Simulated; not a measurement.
# MgI2 (model cell, started as fluorite): a soft mode frozen in, part 2 of 2

Wanted: the energy along a soft mode of MgI2 (model cell, started as fluorite) and the structure at the end.

DFT PBEsol, scalar-relativistic, plane waves, PAW.

So far, highest frequency on the path or at a solved wavevector (cm⁻¹): step 2 (response at finite wavevector) 200. Also lowest frequency on the path (cm⁻¹): step 2 -96.0.

The structure was built from a prototype and need not be the compound's stable phase.

## 6. Relaxing from the distorted cell

Starting from the lowest point found, all atoms and the cell are let go, so that strain and other modes of the same symmetry can join in.

input.yaml reads:

```yaml
crystal:
  lattice:
    - [0.0, -3.7074529804, -3.7074529804]
    - [0.0, 3.7074529804, -3.7074529804]
    - [7.4149059608, 0.0, 0.0]
  atoms:
    - { symbol: Mg, position: [0.5, 0.5, 0.5] }
    - { symbol: Mg, position: [0.0, 0.0, 0.0] }
    - { symbol: I, position: [0.0, 0.5, 0.8309180862] }
    - { symbol: I, position: [0.5, 0.0, 0.1690819138] }
    - { symbol: I, position: [0.0, 0.5, 0.3309180862] }
    - { symbol: I, position: [0.5, 0.0, 0.6690819138] }
kpoints:
  mp_grid: { grid: [6, 6, 4] }
hamiltonian:
  xc: pbesol
scf:
  occupations: { method: fixed }
output:
  forces: true
  stress: true
  eigenvalues: true
relax:
  adjacent_minimum: "off"
  f_tol: 0.002
  max_steps: 120
  cell: { stress_tol: 0.03 }
```

Started as:

```sh
dft run input.yaml --threads 4 --pin off --max-ram 7168MiB --backend cpu --events-out ev --progress --plain --runs-dir out
```

Numbers of over 12 decimals in the logs are rounded to 6 here.

The log of the run:

```text
[...]
Crystal: 6 atoms, lattice volume = 203.839 Å³
Basis set: ecut = 420 eV, 4001 PW (Γ), exchange–correlation on 72×72×100 points (8 copies of the dense FFT grid, shifted against one another)
Bands: 53, of which v1, the nominal top of the filled ones, is band 44 counted from 1 (43 counted from 0)
Symmetry: 16 space group operations
[...]
k-points: 30 of 144
[...]
SCF iter   1: F=—  HF=-33558.172813 eV  |F-HF|=—  |Δ(HF+E_count)|=         —  Δρ=2.34e-3  dr2=1.19e-2  ethr=1.77e-3  ⟨swp⟩=5.6  Hψ=5666  notcnv=0  defer=204
[...]
SCF iter   7: F=-33558.170032 eV  HF=-33558.170032 eV  |F-HF|=1.14e-8  |Δ(HF+E_count)|=   2.64e-7  Δρ=1.64e-6  dr2=7.91e-9  ethr=1.14e-10  ⟨swp⟩=17.8  Hψ=9621  notcnv=0
SCF 1 converged in 7 iterations: F = -33558.170032 eV  dr2 = 7.91e-9
[...]
relax step   1: F+E_penalty+E_count = -33558.17003233 eV  Δ(F+E_penalty+E_count) = +0.000e0 eV  max|allowed force component| = 1.715e-1 eV/Å  Δτ_max = 0.0000 Å  P = -0.361 GPa  Ω = 203.839 Å³  (7 SCF iters, dr2 threshold 1.00e-7 eV, accepted)
Crystal: 6 atoms, lattice volume = 203.801 Å³
Basis set: ecut = 420 eV, 3993 PW (Γ), exchange–correlation on 72×72×100 points (8 copies of the dense FFT grid, shifted against one another)
[...]
iter 1 solved again at ethr=6.38e-6 eV; its pass at ethr=3.10e-3 eV (dr2=5.61e-3 eV) is discarded
[...]
SCF iter   5: F=-33558.471396 eV  HF=-33558.471396 eV  |F-HF|=2.11e-7  |Δ(HF+E_count)|=   2.60e-6  Δρ=8.93e-6  dr2=3.06e-7  ethr=6.82e-10  ⟨swp⟩=13.9  Hψ=9516  notcnv=0
SCF 2 converged in 5 iterations: F = -33558.471396 eV  dr2 = 3.06e-7
relax step   2: F+E_penalty+E_count = -33558.47139632 eV  Δ(F+E_penalty+E_count) = -3.014e-1 eV  max|allowed force component| = 1.806e-1 eV/Å  Δτ_max = 0.0278 Å  P = -0.248 GPa  Ω = 203.801 Å³  energy of the carried Pulay correction = +4.232e-6 eV  (5 SCF iters, dr2 threshold 6.00e-7 eV, accepted)
Crystal: 6 atoms, lattice volume = 204.149 Å³
Basis set: ecut = 420 eV, 3967 PW (Γ), exchange–correlation on 72×72×100 points (8 copies of the dense FFT grid, shifted against one another)
[...]
SCF iter   6: F=-33558.622355 eV  HF=-33558.622355 eV  |F-HF|=2.44e-8  |Δ(HF+E_count)|=   5.68e-7  Δρ=5.30e-6  dr2=8.78e-8  ethr=6.82e-10  ⟨swp⟩=15.6  Hψ=8679  notcnv=0
SCF 3 converged in 6 iterations: F = -33558.622355 eV  dr2 = 8.78e-8
relax step   3: F+E_penalty+E_count = -33558.62235506 eV  Δ(F+E_penalty+E_count) = -1.510e-1 eV  max|allowed force component| = 1.393e-1 eV/Å  Δτ_max = 0.1305 Å  P = +0.748 GPa  Ω = 204.149 Å³  energy of the carried Pulay correction = -3.441e-5 eV  (6 SCF iters, dr2 threshold 6.00e-7 eV, accepted)
[... from here on, the SCF cycles and remarks between the steps are left out ...]
relax step   4: F+E_penalty+E_count = -33558.67764734 eV  Δ(F+E_penalty+E_count) = -5.529e-2 eV  max|allowed force component| = 5.832e-2 eV/Å  Δτ_max = 0.0084 Å  P = +0.160 GPa  Ω = 208.987 Å³  energy of the carried Pulay correction = -5.646e-4 eV  (5 SCF iters, dr2 threshold 6.00e-7 eV, accepted)
relax step   5: F+E_penalty+E_count = -33558.70791020 eV  Δ(F+E_penalty+E_count) = -3.026e-2 eV  max|allowed force component| = 4.638e-2 eV/Å  Δτ_max = 0.0208 Å  P = +0.209 GPa  Ω = 209.500 Å³  energy of the carried Pulay correction = -6.200e-4 eV  (5 SCF iters, dr2 threshold 6.00e-7 eV, accepted)
relax step   6: F+E_penalty+E_count = -33558.71139664 eV  Δ(F+E_penalty+E_count) = -3.486e-3 eV  max|allowed force component| = 2.933e-3 eV/Å  Δτ_max = 0.0187 Å  P = -0.003 GPa  Ω = 211.993 Å³  energy of the carried Pulay correction = -8.878e-4 eV  (5 SCF iters, dr2 threshold 1.34e-7 eV, accepted)
relax step   7: F+E_penalty+E_count = -33558.71139867 eV  Δ(F+E_penalty+E_count) = -2.027e-6 eV  max|allowed force component| = 4.179e-4 eV/Å  Δτ_max = 0.0011 Å  P = +0.003 GPa  Ω = 212.034 Å³  energy of the carried Pulay correction = -8.921e-4 eV  (5 SCF iters, dr2 threshold 5.38e-10 eV, accepted)
relax step   8: F+E_penalty+E_count = -33558.73606913 eV  Δ(F+E_penalty+E_count) = -2.467e-2 eV  max|allowed force component| = 1.468e-4 eV/Å  Δτ_max = 0.0000 Å  P = +0.237 GPa  Ω = 212.034 Å³  stress off target by 6.46e-1 GPa  SCF on the basis re-selected at this cell (its energy is not comparable with the rows above)  (8 SCF iters)
relax step   9: F+E_penalty+E_count = -33558.76128191 eV  Δ(F+E_penalty+E_count) = -2.521e-2 eV  max|allowed force component| = 1.041e-2 eV/Å  Δτ_max = 0.0109 Å  P = +0.152 GPa  Ω = 215.354 Å³  energy of the carried Pulay correction = -3.509e-4 eV  (5 SCF iters, dr2 threshold 6.00e-7 eV, accepted)
relax step  10: F+E_penalty+E_count = -33558.79283862 eV  Δ(F+E_penalty+E_count) = -3.156e-2 eV  max|allowed force component| = 6.868e-3 eV/Å  Δτ_max = 0.0184 Å  P = +0.155 GPa  Ω = 219.031 Å³  energy of the carried Pulay correction = -7.421e-4 eV  (5 SCF iters, dr2 threshold 6.00e-7 eV, accepted)
relax step  11: F+E_penalty+E_count = -33558.82694628 eV  Δ(F+E_penalty+E_count) = -3.411e-2 eV  max|allowed force component| = 1.364e-2 eV/Å  Δτ_max = 0.0132 Å  P = +0.154 GPa  Ω = 222.060 Å³  energy of the carried Pulay correction = -1.066e-3 eV  (5 SCF iters, dr2 threshold 6.00e-7 eV, accepted)
relax step  12: F+E_penalty+E_count = -33558.86028965 eV  Δ(F+E_penalty+E_count) = -3.334e-2 eV  max|allowed force component| = 1.776e-2 eV/Å  Δτ_max = 0.0108 Å  P = +0.108 GPa  Ω = 224.543 Å³  energy of the carried Pulay correction = -1.332e-3 eV  (5 SCF iters, dr2 threshold 6.00e-7 eV, accepted)
relax step  13: F+E_penalty+E_count = -33558.88341424 eV  Δ(F+E_penalty+E_count) = -2.312e-2 eV  max|allowed force component| = 8.003e-4 eV/Å  Δτ_max = 0.0039 Å  P = -0.022 GPa  Ω = 225.737 Å³  energy of the carried Pulay correction = -1.458e-3 eV  (5 SCF iters, dr2 threshold 6.00e-7 eV, accepted)
relax step  14: F+E_penalty+E_count = -33558.88533841 eV  Δ(F+E_penalty+E_count) = -1.924e-3 eV  max|allowed force component| = 7.647e-4 eV/Å  Δτ_max = 0.0008 Å  P = -0.016 GPa  Ω = 225.194 Å³  energy of the carried Pulay correction = -1.397e-3 eV  (5 SCF iters, dr2 threshold 4.42e-8 eV, accepted)
relax step  15: F+E_penalty+E_count = -33558.88540926 eV  Δ(F+E_penalty+E_count) = -7.086e-5 eV  max|allowed force component| = 2.120e-3 eV/Å  Δτ_max = 0.0021 Å  P = +0.042 GPa  Ω = 224.615 Å³  energy of the carried Pulay correction = -1.334e-3 eV  (5 SCF iters, dr2 threshold 6.98e-9 eV, accepted)
relax step  16: F+E_penalty+E_count = -33558.88538593 eV  Δ(F+E_penalty+E_count) = +2.333e-5 eV  max|allowed force component| = 9.320e-3 eV/Å  Δτ_max = 0.0030 Å  P = +0.021 GPa  Ω = 225.161 Å³  energy of the carried Pulay correction = -1.394e-3 eV  (5 SCF iters, dr2 threshold 5.19e-9 eV, accepted)
relax step  17: F+E_penalty+E_count = -33558.88543440 eV  Δ(F+E_penalty+E_count) = -4.847e-5 eV  max|allowed force component| = 1.006e-4 eV/Å  Δτ_max = 0.0015 Å  P = -0.001 GPa  Ω = 225.138 Å³  energy of the carried Pulay correction = -1.391e-3 eV  (5 SCF iters, dr2 threshold 5.43e-9 eV, accepted)
relax step  18: F+E_penalty+E_count = -33558.93091594 eV  Δ(F+E_penalty+E_count) = -4.548e-2 eV  max|allowed force component| = 4.969e-4 eV/Å  Δτ_max = 0.0000 Å  P = +0.363 GPa  Ω = 225.138 Å³  stress off target by 1.01e0 GPa  SCF on the basis re-selected at this cell (its energy is not comparable with the rows above)  (8 SCF iters)
relax step  19: F+E_penalty+E_count = -33558.97792862 eV  Δ(F+E_penalty+E_count) = -4.701e-2 eV  max|allowed force component| = 9.020e-3 eV/Å  Δτ_max = 0.0117 Å  P = +0.337 GPa  Ω = 227.322 Å³  energy of the carried Pulay correction = -2.222e-4 eV  (5 SCF iters, dr2 threshold 6.00e-7 eV, accepted)
relax step  20: F+E_penalty+E_count = -33559.02149355 eV  Δ(F+E_penalty+E_count) = -4.356e-2 eV  max|allowed force component| = 3.158e-3 eV/Å  Δτ_max = 0.0089 Å  P = +0.243 GPa  Ω = 229.488 Å³  energy of the carried Pulay correction = -4.406e-4 eV  (5 SCF iters, dr2 threshold 6.00e-7 eV, accepted)
relax step  21: F+E_penalty+E_count = -33559.05798399 eV  Δ(F+E_penalty+E_count) = -3.649e-2 eV  max|allowed force component| = 4.300e-3 eV/Å  Δτ_max = 0.0107 Å  P = +0.184 GPa  Ω = 231.358 Å³  energy of the carried Pulay correction = -6.286e-4 eV  (5 SCF iters, dr2 threshold 6.00e-7 eV, accepted)
relax step  22: F+E_penalty+E_count = -33559.08212168 eV  Δ(F+E_penalty+E_count) = -2.414e-2 eV  max|allowed force component| = 6.722e-3 eV/Å  Δτ_max = 0.0145 Å  P = +0.102 GPa  Ω = 233.866 Å³  energy of the carried Pulay correction = -8.762e-4 eV  (5 SCF iters, dr2 threshold 6.00e-7 eV, accepted)
relax step  23: F+E_penalty+E_count = -33559.08819803 eV  Δ(F+E_penalty+E_count) = -6.076e-3 eV  max|allowed force component| = 1.032e-2 eV/Å  Δτ_max = 0.0116 Å  P = -0.077 GPa  Ω = 236.334 Å³  energy of the carried Pulay correction = -1.117e-3 eV  (5 SCF iters, dr2 threshold 3.33e-7 eV, accepted)
relax step  24: F+E_penalty+E_count = -33559.08888056 eV  Δ(F+E_penalty+E_count) = -6.825e-4 eV  max|allowed force component| = 1.318e-3 eV/Å  Δτ_max = 0.0027 Å  P = +0.012 GPa  Ω = 235.345 Å³  energy of the carried Pulay correction = -1.022e-3 eV  (5 SCF iters, dr2 threshold 6.67e-8 eV, accepted)
relax step  25: F+E_penalty+E_count = -33559.10131407 eV  Δ(F+E_penalty+E_count) = -1.243e-2 eV  max|allowed force component| = 1.020e-3 eV/Å  Δτ_max = 0.0000 Å  P = +0.127 GPa  Ω = 235.345 Å³  stress off target by 3.40e-1 GPa  SCF on the basis re-selected at this cell (its energy is not comparable with the rows above)  (8 SCF iters)
relax step  26: F+E_penalty+E_count = -33559.10892417 eV  Δ(F+E_penalty+E_count) = -7.610e-3 eV  max|allowed force component| = 2.111e-3 eV/Å  Δτ_max = 0.0138 Å  P = +0.055 GPa  Ω = 238.518 Å³  energy of the carried Pulay correction = -3.043e-4 eV  (5 SCF iters, dr2 threshold 2.90e-7 eV, accepted)
relax step  27: F+E_penalty+E_count = -33559.11089243 eV  Δ(F+E_penalty+E_count) = -1.968e-3 eV  max|allowed force component| = 1.783e-3 eV/Å  Δτ_max = 0.0088 Å  P = +0.012 GPa  Ω = 240.619 Å³  energy of the carried Pulay correction = -5.076e-4 eV  (6 SCF iters, dr2 threshold 6.38e-8 eV, accepted)
relax step  28: F+E_penalty+E_count = -33559.11104961 eV  Δ(F+E_penalty+E_count) = -1.572e-4 eV  max|allowed force component| = 2.781e-3 eV/Å  Δτ_max = 0.0055 Å  P = +0.007 GPa  Ω = 241.809 Å³  energy of the carried Pulay correction = -6.232e-4 eV  (6 SCF iters, dr2 threshold 4.57e-9 eV, accepted)
relax step  29: F+E_penalty+E_count = -33559.11105354 eV  Δ(F+E_penalty+E_count) = -3.925e-6 eV  max|allowed force component| = 2.343e-3 eV/Å  Δτ_max = 0.0004 Å  P = -0.002 GPa  Ω = 241.772 Å³  energy of the carried Pulay correction = -6.198e-4 eV  (5 SCF iters, dr2 threshold 4.83e-10 eV, accepted)
relax step  30: F+E_penalty+E_count = -33559.11104913 eV  Δ(F+E_penalty+E_count) = +4.409e-6 eV  max|allowed force component| = 9.123e-5 eV/Å  Δτ_max = 0.0005 Å  P = +0.001 GPa  Ω = 241.875 Å³  energy of the carried Pulay correction = -6.296e-4 eV  (5 SCF iters, dr2 threshold 3.43e-10 eV, accepted)
[...]
SCF iter   8: F=-33559.111555 eV  HF=-33559.111555 eV  |F-HF|=3.64e-11  |Δ(HF+E_count)|=  3.42e-10  Δρ=5.45e-8  dr2=1.44e-11  ethr=1.00e-12  ⟨swp⟩=19.2  Hψ=11750  notcnv=0
SCF 31 converged in 8 iterations: F = -33559.111555 eV  dr2 = 1.44e-11
relax step  31: F+E_penalty+E_count = -33559.11155464 eV  Δ(F+E_penalty+E_count) = -5.055e-4 eV  max|allowed force component| = 7.140e-5 eV/Å  Δτ_max = 0.0000 Å  P = -0.002 GPa  Ω = 241.875 Å³  stress off target by 3.98e-3 GPa  SCF on the basis re-selected at this cell (its energy is not comparable with the rows above)  (8 SCF iters)
[...]
SCF converged after 8 iterations
Free energy (F): -33559.111555 eV
[...]
Internal energy: -33559.111555 eV  (E = F + TS)
E sigma→0 (E₀):  -33559.111555 eV
Fermi energy:    3.114085 eV
[...]
--- Forces (eV/Å), atoms counted from 1 ---
  atom   1  Mg     0.00000000    -0.00000000     0.00000000
  atom   2  Mg     0.00000000     0.00000000    -0.00000000
  atom   3  I     -0.00007140     0.00000000     0.00000000
  atom   4  I      0.00007140    -0.00000000     0.00000000
  atom   5  I     -0.00007140     0.00000000    -0.00000000
  atom   6  I      0.00007140    -0.00000000    -0.00000000
  max |Σ_I F_I| component: 2.26e-17 eV/Å
--- Stress (GPa, compression-positive) ---
       -0.003984      -0.000000      -0.000000
       -0.000000      -0.000720      -0.000000
       -0.000000      -0.000000      -0.000720
  P = ⅓ Tr σ = -0.0018 GPa (-0.018 kbar)
--- Band table (eV; the first three rows and the last of 30) ---
  k-point 0: bands = [... 40 lower, 2.7019, 2.7019, 3.0678, 3.0678, 6.2926, 7.0143, 7.3780, 7.5075, ... 5 higher]
  k-point 1: bands = [... 40 lower, 2.7201, 2.7201, 3.0557, 3.0557, 6.4665, 7.0727, 7.2425, 7.4103, ... 5 higher]
  k-point 2: bands = [... 40 lower, 2.7393, 2.7393, 3.0425, 3.0425, 6.8675, 6.8675, 7.2271, 7.2271, ... 5 higher]
  k-point 29: bands = [... 40 lower, 1.7340, 1.7340, 2.0677, 2.0677, 7.5637, 7.5637, 7.5637, 7.5637, ... 5 higher]
--- Relaxed structure (27 steps of the walk, 27 accepted, 4 SCFs on fresh bases) ---
  F+E_penalty+E_count = -33559.11155464 eV   max|allowed force component| = 7.140e-5 eV/Å   (the final SCF, on the basis selected at the relaxed cell)
  cell:  # Å, volume = 241.8745 Å³
    - [0, -3.048666, -3.048666]
    - [0, 3.048666, -3.048666]
    - [13.011891, 0, 0.0]
  atoms:
    - { symbol: Mg, position: [0.5, 0.5, 0.500000] }
    - { symbol: Mg, position: [0, 0, 0] }
    - { symbol: I, position: [0.0, 0.5, 0.869903] }
    - { symbol: I, position: [0.5, 0.0, 0.130097] }
    - { symbol: I, position: [0.0, 0.5, 0.369903] }
    - { symbol: I, position: [0.5, 0.0, 0.630097] }
```

Run time: 1.8 min. Hardware: 4 threads of Intel Xeon Platinum 8488C (Sapphire Rapids), shared host; peak memory 0.85 GiB.

The steps of the relaxation (22 of 31):

| step | energy less that of the first step (eV) | largest force component (eV/Å) | pressure (GPa) | volume (Å³) |
| --- | --- | --- | --- | --- |
| 1 | 0.0000 | 0.1715 | -0.36 | 203.84 |
| 2 | -0.3014 | 0.1806 | -0.25 | 203.80 |
| 4 | -0.5076 | 0.0583 | 0.16 | 208.99 |
| 5 | -0.5379 | 0.0464 | 0.21 | 209.50 |
| 7 | -0.5414 | 0.0004 | 0.00 | 212.03 |
| 8* | -0.5660 | 0.0001 | 0.24 | 212.03 |
| 10 | -0.6228 | 0.0069 | 0.15 | 219.03 |
| 11 | -0.6569 | 0.0136 | 0.15 | 222.06 |
| 12 | -0.6903 | 0.0178 | 0.11 | 224.54 |
| 14 | -0.7153 | 0.0008 | -0.02 | 225.19 |
| 15 | -0.7154 | 0.0021 | 0.04 | 224.61 |
| 17 | -0.7154 | 0.0001 | 0.00 | 225.14 |
| 18* | -0.7609 | 0.0005 | 0.36 | 225.14 |
| 20 | -0.8515 | 0.0032 | 0.24 | 229.49 |
| 21 | -0.8880 | 0.0043 | 0.18 | 231.36 |
| 22 | -0.9121 | 0.0067 | 0.10 | 233.87 |
| 24 | -0.9188 | 0.0013 | 0.01 | 235.34 |
| 25* | -0.9313 | 0.0010 | 0.13 | 235.34 |
| 27 | -0.9409 | 0.0018 | 0.01 | 240.62 |
| 28 | -0.9410 | 0.0028 | 0.01 | 241.81 |
| 30 | -0.9410 | 0.0001 | 0.00 | 241.87 |
| 31* | -0.9415 | 0.0001 | 0.00 | 241.87 |

Relaxation steps marked * repeat the geometry before them on a plane-wave basis chosen anew for their cell, so energy and pressure can jump there. Other such steps can lie between the rows shown.

Forces are held to the 16 operations that the run works with; a distortion that breaks them can't arise in this run.

| cell as run | before | after | change |
| --- | --- | --- | --- |
| a (Å) | 5.243 | 4.311 | -17.8 % |
| b (Å) | 5.243 | 4.311 | -17.8 % |
| c (Å) | 7.415 | 13.012 | +75.5 % |
| volume (Å³/atom) | 33.97 | 40.31 | +18.7 % |

The atoms that moved most (Å, as changes of fractional coordinates times the final cell):

| atom | dx | dy | dz | length |
| --- | --- | --- | --- | --- |
| I6 | -0.507 | 0.000 | 0.000 | 0.507 |
| I5 | 0.507 | 0.000 | 0.000 | 0.507 |
| I4 | -0.507 | 0.000 | 0.000 | 0.507 |
| I3 | 0.507 | 0.000 | 0.000 | 0.507 |

This step gave:

```
pressure          : -0.001808 GPa
gap on the k-mesh : 3.179 eV
volume per atom   : 40.31 Å³
```

The distorted start has space group P4_2/nmc; the relaxation ends in P4_2/nmc.

## 7. The new phase in its own primitive cell

The relaxed structure is symmetrised, reduced to its primitive cell and relaxed tightly, as its phonons need.

input.yaml reads:

```yaml
crystal:
  lattice:
    - [4.311464733, 0.0, 0.0]
    - [0.0, 4.311464733, 0.0]
    - [0.0, 0.0, 13.0118907823]
  atoms:
    - { symbol: Mg, position: [0.5, 0.5, 0.5] }
    - { symbol: Mg, position: [0.0, 0.0, 0.0] }
    - { symbol: I, position: [0.0, 0.5, 0.8699026558] }
    - { symbol: I, position: [0.5, 0.0, 0.1300973442] }
    - { symbol: I, position: [0.0, 0.5, 0.3699026558] }
    - { symbol: I, position: [0.5, 0.0, 0.6300973442] }
kpoints:
  mp_grid: { grid: [6, 6, 2] }
hamiltonian:
  xc: pbesol
scf:
  occupations: { method: fixed }
output:
  forces: true
  stress: true
  eigenvalues: true
relax:
  adjacent_minimum: "off"
  f_tol: 0.001
  max_steps: 60
  cell: { stress_tol: 0.01 }
```

The log of the run:

```text
[...]
Crystal: 6 atoms, lattice volume = 241.875 Å³
Basis set: ecut = 420 eV, 4683 PW (Γ), exchange–correlation on 60×60×180 points (8 copies of the dense FFT grid, shifted against one another)
Bands: 53, of which v1, the nominal top of the filled ones, is band 44 counted from 1 (43 counted from 0)
Symmetry: 16 space group operations
[...]
k-points: 20 of 72
[...]
cell:  # Å, volume = 241.8745 Å³
    - [4.311464733, 0.0, 0.0]
    - [0.0, 4.311464733, 0.0]
    - [0.0, 0.0, 13.0118907823]
  atoms:
    - { symbol: Mg, position: [0.500000, 0.500000, 0.5] }
    - { symbol: Mg, position: [0.0, 0.0, 0.0] }
    - { symbol: I, position: [0.0, 0.500000, 0.8699026558] }
    - { symbol: I, position: [0.500000, 0.0, 0.1300973442] }
    - { symbol: I, position: [0.0, 0.500000, 0.369903] }
    - { symbol: I, position: [0.500000, 0.0, 0.6300973442] }
[key lines of the parts left out:]
SCF converged after 7 iterations
Free energy (F): -33559.111541 eV
Fermi energy:    3.114088 eV
P = ⅓ Tr σ = -0.0018 GPa (-0.018 kbar)
```

Run time: 6.1 s. Hardware: 4 threads; peak memory 0.77 GiB.

Little changed from the start: no atom moved by 0.005 Å and no cell edge by 0.1 %.

This step gave:

```yaml
pressure: -0.001772 GPa
direct_gap_on_mesh: 3.225 eV
```

The largest force component left is 0.059 meV/Å and the pressure is -0.002 GPa, within the tolerances set. The cell now holds 40.31 Å³/atom.

## 8. Outcome

```yaml
unstable_mode_of_the_parent: q = (0, -0.5, -0.5), 96i cm⁻¹
depth_at_the_lowest_point_sampled: 170 meV/atom
largest_atomic_shift_at_that_point: 0.6 Å
space_group_reached_within_0p01_a: P4_2/nmc
energy_gained_over_the_parent_first_relaxation_on_the_mesh_of_the_frozen_mode: 327 meV/atom
volume_per_atom_phase_reached: 40.3 Å³
gap_on_the_k_mesh_phase_reached: 3.18 eV
```

What this shows: Along this mode the structure falls into P4_2/nmc, 327 meV/atom below the parent. At the parent's cell the well is 169.7 meV/atom deep on the steps tried, with its lowest point at a shift of 0.6 Å. That is the last step tried, so the steps alone don't bracket the bottom of the well. Relaxing atoms and cell changes the gain by +156.92 meV/atom against the lowest step (energies at zero smearing). The modes of the phase reached were not computed on this path. Of the 4 patterns followed to their end from this parent, this one ends 22.5 meV/atom above the lowest, Pnnm. Each path keeps the symmetry of its pattern, so a lower phase may lie along a pattern not tried. The program warns that the interpolation holds no quadrupole term, so branches close to Γ can be off in this crystal. Spin-orbit coupling is left out, which can matter for the heavy elements here. The starting cell was built on a prototype and not taken from a measurement, so the phase need not exist.

[Logs are printed without paths, hosts, clocks, repeated set-up lines and the standing remarks that a program may print on its own settings, such as how far it seeks lower states.]

[Hosts, paths, dates, database ids (printed as entryN), source tags and the programs' standing remarks are cut or masked in the printed files.]
